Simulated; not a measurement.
G0W0 rungs for TeWSe (2H monolayer (Janus)).

The cell holds 3 atoms: 1 W, 1 Se and 1 Te. Cell: a = 3.381 Å, b = 3.381 Å, c = 30.200 Å, α = 90.0°, β = 90.0°, γ = 120.0°. Vacuum lies along c.

```
W Se Te
1.0
     3.38144    0.00000    0.00000
    -1.69072    2.92841    0.00000
     0.00000    0.00000   30.20000
W Se Te
1 1 1
Direct
  0.33333 0.66667 0.50414
  0.66667 0.33333 0.55772
  0.66667 0.33333 0.44228
```

The structure was relaxed with PBEsol. The runs that relaxed it are not among those shown. Spin-orbit coupling is left out unless a run names it.

Runs so far (start PBEsol, PAW set soft_1 files, 6×6×1 mesh). Times are wall times on 4 threads of Arm Neoverse V1, shared host, good to a factor of about two.

```tsv
bands summed	cutoff (eV)	gap on the mesh (eV)	time
118	27	2.021	29 s
292	54	2.075	1.9 min
```

Q: What should the next rung give, with 602 bands and screening to 90 eV, and where is the limit?

The error falls about as one over the bands when the cutoff rises with them. A line through the two highest rungs given predicts 2.093 eV; the run gave 2.087 eV, close to it. The two highest rungs put the limit near 2.098 eV, the pair below near 2.111 eV; their difference is a rough measure of what is unsettled in bands and cutoff; the mesh is a separate error.

Gaps are over the mesh's points; an edge off the mesh would be missed. Limits: not at the basis limit; coarse mesh for a sheet; no spin-orbit coupling.

[Paths, hosts, dates, memory and timing lines, banners, echoed tables and standing remarks are left out of the program output.]

[Logs are printed without paths, hosts, clocks, repeated set-up lines and the standing remarks that a program may print on its own settings, such as how far it seeks lower states.]

[Runs of the session that timed out or met a known fault of the program may be left out.]

[Cells called generated may have been cut or substituted from an entry of the Crystallography Open Database or the Materials Project.]

[Hosts, paths, dates, database ids (printed as entryN), source tags and the programs' standing remarks are cut or masked in the printed files.]
